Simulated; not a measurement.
# Band gap of SbAs (honeycomb monolayer) from density functionals to GW

What gap does each level of theory give for SbAs (honeycomb monolayer), and in what time?

Calculated with an electronic-structure code; density functionals, hybrids and G0W0, plane waves, PAW.

### 1. The starting structure

The cell holds 2 atoms: 1 As and 1 Sb. Its edges and angles: a = 3.773 Å, b = 3.773 Å, c = 26.200 Å, α = 90.0°, β = 90.0°, γ = 120.0°. Vacuum lies along c.

The structure was relaxed with PBEsol-D3(BJ). The runs that relaxed it are not among those shown. Spin-orbit coupling is left out unless a step names it. The Coulomb interaction is cut off across the vacuum.

The logs state that the PAW files were generated under PBE.

### 2. PBEsol on the 6×6×1 mesh

Levels along a band path and on the mesh show where this functional puts the band edges.

This step: DFT, PBEsol, plane waves, PAW; PAW set soft_1.

Contents of input.yaml:

```yaml
crystal:
  lattice:
    - [3.7728062046, 0.0, 0.0]
    - [-1.8864031023, 3.2673460168, 0.0]
    - [0.0, 0.0, 26.2]
  atoms:
    - { symbol: As, position: [0.3333333333, 0.6666666667, 0.5288420073] }
    - { symbol: Sb, position: [0.6666666667, 0.3333333333, 0.4711579927] }
  periodic: [true, true, false]
kpoints:
  mp_grid: { grid: [6, 6, 1] }
  band_path:
    path:
      - [0, 0, 0]
      - [0.5, 0, 0]
      - [0.3333333333333, 0.3333333333333, 0]
      - [0, 0, 0]
    npoints: 10
hamiltonian:
  xc: pbesol
  pseudopotentials: { kind: paw, paw: { folder: soft_1 }, xc_functional: pbe }
scf:
  occupations: { method: fermi_dirac, width: 0.02 }
  n_extra_bands: 4
output:
  eigenvalues: true
  write_density: true
  write_potential: true
  elf: true
  volumetric_format: npy
```

The run is started by

```bash
$ dft run input.yaml --threads 8 --pin off --max-ram 17510MiB --backend cpu --events-out ev --progress --plain --runs-dir out
```

Numbers of over 12 decimals in the logs are rounded to 6 here.

Output:

```text
scf.n_extra_bands = 4 over 15 filled bands (N_el = 30.0): the run solves 19 bands
Engine: dft, aarch64-unknown-linux-gnu
Pseudopotentials: kind: paw
Pseudopotential: As, paw, valence charge 15, recommended cutoff 420 eV (normal), soft_1/As.paw
Pseudopotential: Sb, paw, valence charge 15, recommended cutoff 420 eV (normal), soft_1/Sb.paw
Functional definition: PBEsol
  exchange = pbesol_x
  correlation = pbesol_c
Crystal: 2 atoms, lattice volume = 322.969 Å³
Basis set: ecut = 420 eV, 6315 PW (Γ)
Bands: 19, of which v1, the nominal top of the filled ones, is band 15 counted from 1 (14 counted from 0)
Symmetry: 6 space group operations
Space group: P3m1 (ITA 156), of the structure as read, at distance tolerance 6.9e-5 Å
k-points: 7 of 36 (time reversal used)
Non-local potential: As, projectors of the file, l = 0: 2, l = 1: 2, l = 2: 3, l = 3: 1
Non-local potential: Sb, projectors of the file, l = 0: 2, l = 1: 2, l = 2: 2, l = 3: 1
PAW form: soft (Blöchl's): semilocal exchange-correlation on the pseudo side does not see the compensation charge
PAW frozen core: As, regenerated for the run's functional, and the local potential with it (the file was generated under x = pbe(κ = 0.804, μ = 0.219515), c = pbe(β = 0.066725))
PAW frozen core: Sb, regenerated for the run's functional, and the local potential with it (the file was generated under x = pbe(κ = 0.804, μ = 0.219515), c = pbe(β = 0.066725))
PAW one-centre angular grid: As, 590 points (default); XC on 64 Gauss nodes
PAW one-centre angular grid: Sb, 590 points (default); XC on 64 Gauss nodes
Initial density: superposition of atomic densities (neutral atoms: chi_scale 0, normalization atom)
Initial wavefunctions: pseudopotential atomic-orbital guess
Functional: x = pbesol(κ = 0.804, μ = 0.123457), c = pbesol(β = 0.046)
iter 1 solved again at ethr=2.38e-3 eV; its pass at ethr=3.10e-3 eV (dr2=7.15e-1 eV) is discarded
SCF iter   1: F=—  HF=-11221.007795 eV  |F-HF|=—  |Δ(HF+E_count)|=         —  Δρ=1.07e-2  dr2=7.32e-1  ethr=2.38e-3  ⟨swp⟩=1.0  Hψ=1204  notcnv=0
preconditioner: auto → none  [insulator: Δε(μ)=1.550 eV  Ē_g=8.997 eV  σ=0.020 eV  W_gap=1.00  n_scr=14 (ndim 8)  ℏωp=6.5 eV  f_vac=0.772  D(μ)=0.00/eV (n_scr^D=0)  ε∞_Penn≈1.5]
SCF iter   2: F=—  HF=-11221.360717 eV  |F-HF|=—  |Δ(HF+E_count)|=   3.53e-1  Δρ=1.10e-2  dr2=4.37e0  ethr=2.38e-3  ⟨swp⟩=4.9  Hψ=434  notcnv=0  recentre
SCF iter   3: F=—  HF=-11220.934552 eV  |F-HF|=—  |Δ(HF+E_count)|=   4.26e-1  Δρ=7.28e-3  dr2=3.83e-1  ethr=2.38e-3  ⟨swp⟩=4.7  Hψ=415  notcnv=0
SCF iter   4: F=—  HF=-11220.884490 eV  |F-HF|=—  |Δ(HF+E_count)|=   5.01e-2  Δρ=3.98e-3  dr2=4.09e-2  ethr=1.28e-3  ⟨swp⟩=2.9  Hψ=292  notcnv=0
SCF iter   5: F=—  HF=-11220.877439 eV  |F-HF|=—  |Δ(HF+E_count)|=   7.05e-3  Δρ=5.29e-4  dr2=3.08e-3  ethr=1.36e-4  ⟨swp⟩=4.0  Hψ=251  notcnv=0
SCF iter   6: F=—  HF=-11220.877008 eV  |F-HF|=—  |Δ(HF+E_count)|=   4.31e-4  Δρ=2.67e-4  dr2=8.02e-5  ethr=1.03e-5  ⟨swp⟩=3.0  Hψ=223  notcnv=0
SCF iter   7: F=—  HF=-11220.877029 eV  |F-HF|=—  |Δ(HF+E_count)|=   2.08e-5  Δρ=8.39e-5  dr2=1.61e-5  ethr=2.67e-7  ⟨swp⟩=3.6  Hψ=296  notcnv=0
SCF iter   8: F=—  HF=-11220.877028 eV  |F-HF|=—  |Δ(HF+E_count)|=   3.03e-7  Δρ=8.44e-6  dr2=2.53e-7  ethr=5.37e-8  ⟨swp⟩=2.9  Hψ=178  notcnv=0
SCF iter   9: F=-11220.877028 eV  HF=-11220.877028 eV  |F-HF|=1.51e-10  |Δ(HF+E_count)|=   2.38e-8  Δρ=2.83e-6  dr2=1.83e-8  ethr=3.33e-10  ⟨swp⟩=7.1  Hψ=532  notcnv=0
SCF 1 converged in 9 iterations: F = -11220.877028 eV  dr2 = 1.83e-8
[...]
NSCF: frozen V_eff on 31 k-points
WARN: The output density's exchange-correlation potential varies sharply where the density is thin. Do not read a vacuum level from v_tot or v_xc, or from such a field of the output density. On a cell that repeats whose density bears no net charge and no dipole along the vacuum's axis use v_es (v_loc + v_h of the components); under efield.dipole_correction with no amplitude use v_es + v_field, which holds any externa [...]
SCF converged after 9 iterations
Free energy (F): -11220.877028 eV
Harris-Foulkes:  -11220.877028 eV  (|F-HF|=1.51e-10)
Internal energy: -11220.877028 eV  (E = F + TS)
E sigma→0 (E₀):  -11220.877028 eV
Fermi energy:    -4.377919 eV
--- Per-component energies (eV) ---
  E_band       = -836.783338
  E_kinetic    = 259.916400
  E_local      = -40075.527268  (includes V_loc(G=0)·N_el)
  E_nonlocal   = -0.242971
  E_hartree    = 19806.475166
  E_xc         = -167.331356
  E_vxc        = -163.262102  (∫ρ·V_xc dr)
  E_paw        = -6438.876386  (= ΣΔE_a)
  E_vpaw       = -470.618311  (= ΣTr[D̂ρ^β])
  E_aug_tail   = 0.000128  (compensation charges beyond the density's cutoff)
  E_ewald      = 15393.410973
  E_core_change = 1.298285  (= ΣΔE_core)
  E_smearing   = -0.000000  (= −TS)
  E_closure    = -0.000000  (closes the sum)
  Σ components = -11220.877028   (vs F -11220.877028, Δ=0.00e0)
--- Band table (eV; the first three rows and the last of 7) ---
  k-point 0: bands = [... 11 lower, -11.9793, -5.8651, -5.0194, -5.0194, -3.1340, -1.6431, -1.6431, -0.5611]
  k-point 1: bands = [... 11 lower, -11.9245, -7.1296, -5.7082, -5.6467, -2.9450, -1.2705 (-1.2705°), -1.1164, -0.1030]
  k-point 2: bands = [... 11 lower, -12.4317, -8.6232, -6.4888, -5.9566, -3.7144, -1.6315, -0.8599, 0.7355]
  k-point 6: bands = [... 11 lower, -13.6806, -9.2544, -7.2872, -6.8944, -3.5632, -1.3737, -0.6066, 2.2750]
  ° read free of the cell's end (the report's vacuum.weakly_bound_levels)
```

Wall time 2.1 s (8 threads of Arm Neoverse V1, shared host); peak memory 0.63 GiB; 14 s of CPU time.

The column dr2 measures how far the density is from self-consistency, as an energy; F and HF (Harris–Foulkes) agree once it is small.

Numbers from this step:

- filled bands: 15
- gap: 1.305 eV
- valence top at: Γ
- conduction bottom at: k = (0.000, 0.333, 0.000)
- least direct gap: 1.885 eV
- cell height: 26.2 Å
- thickness between outer atoms: 1.511 Å
- ionisation potential (top face): 5.179 eV
- electron affinity (top face): 3.874 eV

Over mesh and path the gap is 1.305 eV, from k = Γ to k = (0.000, 0.333, 0.000). The least direct gap found is 1.885 eV, at k = Γ. The program's warnings for this run: xc potential rough in thin density.

### 3. PBEsol+SOC on the 6×6×1 mesh

This run has two-component orbitals with spin-orbit coupling.

This step: DFT, PBEsol with spin-orbit coupling, plane waves, PAW; PAW set soft_1.

Contents of input.yaml:

```yaml
crystal:
  lattice:
    - [3.7728062046, 0.0, 0.0]
    - [-1.8864031023, 3.2673460168, 0.0]
    - [0.0, 0.0, 26.2]
  atoms:
    - { symbol: As, position: [0.3333333333, 0.6666666667, 0.5288420073] }
    - { symbol: Sb, position: [0.6666666667, 0.3333333333, 0.4711579927] }
  periodic: [true, true, false]
kpoints:
  mp_grid: { grid: [6, 6, 1] }
  band_path:
    path:
      - [0.0, 0.0, 0.0]
      - [0.5, 0.0, 0.0]
      - [0.3333333333, 0.3333333333, 0.0]
      - [0.0, 0.3333333333, 0.0]
    npoints: 1
hamiltonian:
  xc: pbesol
  pseudopotentials: { kind: paw_fr, paw: { folder: soft_1 }, xc_functional: pbe }
scf:
  occupations: { method: fixed }
  n_extra_bands: 8
magnetization:
  noncollinear: true
  spin_orbit: true
output:
  eigenvalues: true
```

Output:

```text
[...]
non-collinear run that drives no moment, with spin-orbit: no starting moment large enough to seed its density (crystal.atoms[].spin), no starting occupations that ask for one, no magnetisation constraint and no magnetic field, so the semilocal B_xc is pinned to zero
Crystal: 2 atoms, lattice volume = 322.969 Å³
Basis set: ecut = 420 eV, 6315 PW (Γ)
Bands: 38, of which v1, the nominal top of the filled ones, is band 30 counted from 1 (29 counted from 0)
Symmetry: 6 space group operations + 6 with time reversal
[...]
k-points: 7 of 36 (time reversal used)
Projection manifold: j_resolved (fully-relativistic pseudo-atomic orbitals)
[...]
SCF iter   8: F=-11223.349955 eV  HF=-11223.349955 eV  |F-HF|=1.29e-10  |Δ(HF+E_count)|=   3.69e-7  Δρ=5.60e-6  dr2=6.54e-8  dr2_m=0.00e0 (ungated)  ethr=3.33e-10  |M|=0.00e0 ∫|m|=0.00e0 μB  |m|>n=0.0e0 m-floor=0.0e0 τ_xc=0.0e0  ⟨swp⟩=24.0  Hψ=2219  notcnv=0
SCF 1 converged in 8 iterations: F = -11223.349955 eV  dr2 = 6.54e-8
[...]
NSCF: frozen V_eff on 4 k-points
SCF converged after 8 iterations
Magnetization: |M| = 0.0000 μB,  M = (+0.0000, +0.0000, +0.0000) μB
Absolute magnetization: 0.0000 μB (∫|m|)
  site 0: m = (+0.0000, +0.0000, +0.0000) μB, |m| = 0.0000 μB  (R = 1.09 Å)
  site 1: m = (+0.0000, +0.0000, +0.0000) μB, |m| = 0.0000 μB  (R = 1.09 Å)
Free energy (F): -11223.349955 eV
[...]
Internal energy: -11223.349955 eV  (E = F + TS)
E sigma→0 (E₀):  -11223.349955 eV
Fermi energy:    -4.842931 eV
[...]
--- Band table (eV; the first three rows and the last of 7) ---
  k-point 0: bands = [... 26 lower, -5.1425, -5.1425, -4.8429, -4.8429, -3.1606, -3.1606, -1.8592 (-1.8592°), -1.8592 (-1.8592°), ... 4 higher]
  k-point 1: bands = [... 26 lower, -5.8567, -5.7919, -5.5296, -5.5287, -2.9764, -2.9500, -1.3842 (-1.3842°), -1.2373 (-1.2373°), ... 4 higher]
  k-point 2: bands = [... 26 lower, -6.5537, -6.5170, -5.9529, -5.8891, -3.7452, -3.6814, -1.6744, -1.6018, ... 4 higher]
  k-point 6: bands = [... 26 lower, -7.3945, -7.2069, -6.9189, -6.8553, -3.6001, -3.5235, -1.4526, -1.2937, ... 4 higher]
  ° read free of the cell's end (the report's vacuum.weakly_bound_levels)
```

It took 5.8 s on 8 threads; peak memory 1.5 GiB; 41 s of CPU time.

Numbers from this step:

- gap: 1.098 eV
- valence top at: Γ
- conduction bottom at: k = (0.000, 0.333, 0.000)
- least direct gap: 1.682 eV
- cell height: 26.2 Å
- thickness between outer atoms: 1.511 Å
- ionisation potential (top face): 5.000 eV
- electron affinity (top face): 3.902 eV

Over mesh and listed points the gap is 1.098 eV, from k = Γ to k = (0.000, 0.333, 0.000). The least direct gap found is 1.682 eV, at k = Γ. PBEsol+SOC against PBEsol: 1.098 − 1.305 = −0.207 eV, with the same mesh, set of files (read in its fully relativistic form for the spin-orbit run) and cutoff, and both edges at the same k points. The spin-orbit run sees mesh and listed points alone, so its gap is an upper bound: the coupling can move an edge off these points, the more so as this crystal has no centre of inversion, and the change over the zone, its sign included where it is small, is not known.

### 4. HSE06 on the 6×6×1 mesh

HSE06 mixes in a quarter of exact exchange at short range.

This step: DFT, HSE06, plane waves, PAW; PAW set soft_1.

input.yaml, the sections that differ from step 3:

```yaml
hamiltonian:
  xc: hse06
  pseudopotentials: { kind: paw, paw: { folder: soft_1 } }
scf:
  occupations: { method: fixed }
  n_extra_bands: 4
output:
  eigenvalues: true
  write_density: true
  write_potential: true
  elf: true
  volumetric_format: npy
# crystal, kpoints: as in step 3
# magnetization: removed
```

Output:

```text
[...]
davidson cushion auto → on  (no smearing: the cushion is to keep the highest requested band from converging to the state above it; pin scf.eigensolver.cushion to override)
Crystal: 2 atoms, lattice volume = 322.969 Å³
Basis set: ecut = 420 eV, 6315 PW (Γ)
Bands: 19, of which v1, the nominal top of the filled ones, is band 15 counted from 1 (14 counted from 0)
[... 1 set-up line left out ...]
[...]
k-points: 7 of 36 (time reversal used)
[...]
--- Band table (eV; the first three rows and the last of 7) ---
  k-point 0: bands = [... 11 lower, -12.9452, -6.2870, -5.3763, -5.3763, -2.7096, -1.2551, -1.2551, -0.5269]
  k-point 1: bands = [... 11 lower, -12.8650, -7.6266, -6.1222, -6.0546, -2.6222, -0.8944, -0.6720, 0.0072]
  k-point 2: bands = [... 11 lower, -13.4055, -9.3110, -6.9844, -6.3786, -3.4747, -1.2559, -0.3890, 0.8339]
  k-point 6: bands = [... 11 lower, -14.7952, -9.9850, -7.8505, -7.4138, -3.3298, -0.9665, -0.1499, 2.5626]
  the weakly bound empty levels are not read free of the cell's end (exact_exchange)
[key lines of the parts left out:]
Free energy (F): -11345.971500 eV
Fermi energy:    -5.376335 eV
```

Wall time 38 s (8 threads); peak memory 4.1 GiB; 4.4 min of CPU time.

This step gave:

```
gap                             : 1.902 eV
valence top at                  : Γ
conduction bottom at            : k = (0.000, 0.333, 0.000)
least direct gap                : 2.667 eV
ionisation potential (top face) : 5.551 eV
electron affinity (top face)    : 3.649 eV
exact-exchange fraction         : 0.25
```

Over mesh and listed points the gap is 1.902 eV, from k = Γ to k = (0.000, 0.333, 0.000). The least direct gap found is 2.667 eV, at k = Γ. HSE06 against PBEsol: 1.902 − 1.305 = +0.597 eV, with the same mesh, files and cutoff, and both edges at the same k points. The program's warnings for this run: xc potential rough in thin density.

### 5. G0W0@PBEsol, 6×6×1 mesh, 476 empty bands, screening to 75 eV, PAW set soft_1 files

G0W0 replaces the xc potential by a self-energy built once from the orbitals of the start. Levels are corrected in the window of bands that the input names, at points of the mesh.

This step: G0W0 on PBEsol, plane waves, PAW; PAW set soft_1.

Contents of input.yaml:

```yaml
crystal:
  lattice:
    - [3.7728062046, 0.0, 0.0]
    - [-1.8864031023, 3.2673460168, 0.0]
    - [0.0, 0.0, 26.2]
  atoms:
    - { symbol: As, position: [0.3333333333, 0.6666666667, 0.5288420073] }
    - { symbol: Sb, position: [0.6666666667, 0.3333333333, 0.4711579927] }
  periodic: [true, true, false]
kpoints:
  mp_grid: { grid: [6, 6, 1] }
hamiltonian:
  xc: pbesol
  pseudopotentials: { kind: paw, paw: { folder: soft_1 }, xc_functional: pbe }
scf:
  occupations: { method: fixed }
  convergence: { dr2_threshold: 1.0e-10 }
gw:
  n_empty_bands: 476
  ecut_chi: 75.0
  qp_bands: [v2, c2]
  qp_kpoints: band_edges
  screening: { model: contour_deformation }
```

Output:

```text
[...]
Crystal: 2 atoms, lattice volume = 322.969 Å³
Basis set: ecut = 420 eV, 6315 PW (Γ)
Bands: 19, of which v1, the nominal top of the filled ones, is band 15 counted from 1 (14 counted from 0)
[... 1 set-up line left out ...]
[...]
k-points: 7 of 36 (time reversal used)
[...]
1    17     -1.2706    -7.8800    -3.6487   -12.0166  0.7197    -0.7813    -0.7827  root
[...]
6    14     -7.2873   -15.2134     1.8283   -12.9189  0.6678    -7.7644    -7.7535  root
     6    15     -6.8945   -14.9781     1.5679   -12.8769  0.6938    -7.4431    -7.4278  root
     6    16     -3.5632    -7.4038    -3.0984   -10.9033  0.7332    -3.1570    -3.1621  root
     6    17     -1.3737    -7.3216    -3.8810   -11.6177  0.6866    -0.9500    -0.9586  root
[key lines of the parts left out:]
SCF converged after 11 iterations
Free energy (F): -11220.877028 eV
Fermi energy:    -5.019509 eV
```

Wall time 2.7 min (8 threads); peak memory 7.4 GiB.

Numbers from this step:

* bands summed: 491
* plane waves in the screening matrix: 499
* G0W0 gap over the corrected points: 2.106 eV
* k of the valence top: 0, 0, 0
* k of the conduction bottom: 0, 0.3333, 0
* starting gap on the mesh: 1.305 eV
* Z at the valence top: 0.7269
* Z at the conduction bottom: 0.7390
* least direct G0W0 gap over the corrected points: 2.885 eV

Over all 7 irreducible mesh points the G0W0 gap is 2.106 eV, from k = Γ to k = (0.000, 0.333, 0.000). The PBEsol gap of this run on the mesh is 1.305 eV. The two states that bound the G0W0 gap lie that far apart at the start, so the correction of the gap is 2.106 − 1.305 = +0.801 eV.

### 6. Gap and time by level

Each gap is the least one over the points named; times are wall times on shared hosts, not benchmarks. A G0W0 time includes the run's own self-consistent start. Runs with listed points see these and the mesh alone, so an edge that moves elsewhere is missed. Rows marked * are further runs, not shown as steps, whose inputs differ from the G0W0 step on the same start in the columns given; solver thresholds can differ too.

| level | mesh | files, cutoff | bands summed, screening | points | gap (eV) | valence top | conduction bottom | least direct gap (eV) | time |
| --- | --- | --- | --- | --- | --- | --- | --- | --- | --- |
| PBEsol | 6×6×1 | soft_1 PAW, 420 eV | - | mesh and path | 1.305 | Γ | (0.000, 0.333, 0.000) | 1.885 | 2.1 s |
| PBEsol+SOC | 6×6×1 | soft_1 PAW, 420 eV | - | mesh and listed points | 1.098 | Γ | (0.000, 0.333, 0.000) | 1.682 | 5.8 s |
| HSE06 | 6×6×1 | soft_1 PAW, 420 eV | - | mesh and listed points | 1.902 | Γ | (0.000, 0.333, 0.000) | 2.667 | 38 s |
| G0W0@PBEsol* | 6×6×1 | soft_1 PAW, 420 eV | 207, 41 eV | all 7 irreducible mesh points | 1.933 | Γ | (0.000, 0.333, 0.000) | 2.766 | 27 s |
| G0W0@PBEsol | 6×6×1 | soft_1 PAW, 420 eV | 491, 75 eV | all 7 irreducible mesh points | 2.106 | Γ | (0.000, 0.333, 0.000) | 2.885 | 2.7 min |

### 7. Results

* PBEsol, over mesh and path: 1.305 eV
* PBEsol+SOC, over mesh and listed points: 1.098 eV
* HSE06, over mesh and listed points: 1.902 eV
* G0W0@PBEsol (491 bands, 6×6×1), over all 7 irreducible mesh points: 2.106 eV
* known limits: finite bands, screening cutoff and k mesh; no spin-orbit coupling in G0W0

The rows run from 1.098 eV (PBEsol+SOC) to 2.106 eV (G0W0@PBEsol (491 bands, 6×6×1)). They differ in bands and screening cutoff of G0W0 and the points over which the gap was sought as well as in level, so only pairs that share these are like for like. PBEsol+SOC against PBEsol: 1.098 − 1.305 = −0.207 eV, with the same mesh, set of files (read in its fully relativistic form for the spin-orbit run) and cutoff, and both edges at the same k points. The spin-orbit run sees mesh and listed points alone, so its gap is an upper bound: the coupling can move an edge off these points, the more so as this crystal has no centre of inversion, and the change over the zone, its sign included where it is small, is not known. HSE06 against PBEsol: 1.902 − 1.305 = +0.597 eV, with the same mesh, files and cutoff, and both edges at the same k points. G0W0@PBEsol (491 bands, 6×6×1) moves the gap of its own start on the mesh by 2.106 − 1.305 = +0.801 eV, between the same two levels. Both edges that PBEsol shows over mesh and path lie at k points where levels were corrected. Levels at other points were not corrected, so a lower G0W0 gap elsewhere in the zone is not ruled out. What spin-orbit coupling does to the G0W0 levels was not computed, so no sum with the G0W0 gap is formed. For G0W0@PBEsol: from 207 bands and 41 eV to 491 bands and 75 eV the gap moves by 2.106 − 1.933 = +0.173 eV; bands and screening cutoff rise together, so their parts are not told apart. Two runs can't test a law of convergence, so the limit is not known. The G0W0 runs are scalar-relativistic. No pair of G0W0 runs that differ in the mesh alone is shown (6×6×1 is a supercell whose nearest images lie 23 Å apart), so the error from the mesh is not known here. G0W0 is shown with one set of atomic data (soft_1 PAW), so the error from the files is not known here.

[Paths, hosts, dates, memory and timing lines, banners, echoed tables and standing remarks are left out of the program output.]

[Logs are printed without paths, hosts, clocks, repeated set-up lines and the standing remarks that a program may print on its own settings, such as how far it seeks lower states.]

[Runs of the session that timed out or met a known fault of the program may be left out.]

[Cells called generated may have been cut or substituted from an entry of the Crystallography Open Database or the Materials Project.]

[Hosts, paths, dates, database ids (printed as entryN), source tags and the programs' standing remarks are cut or masked in the printed files.]
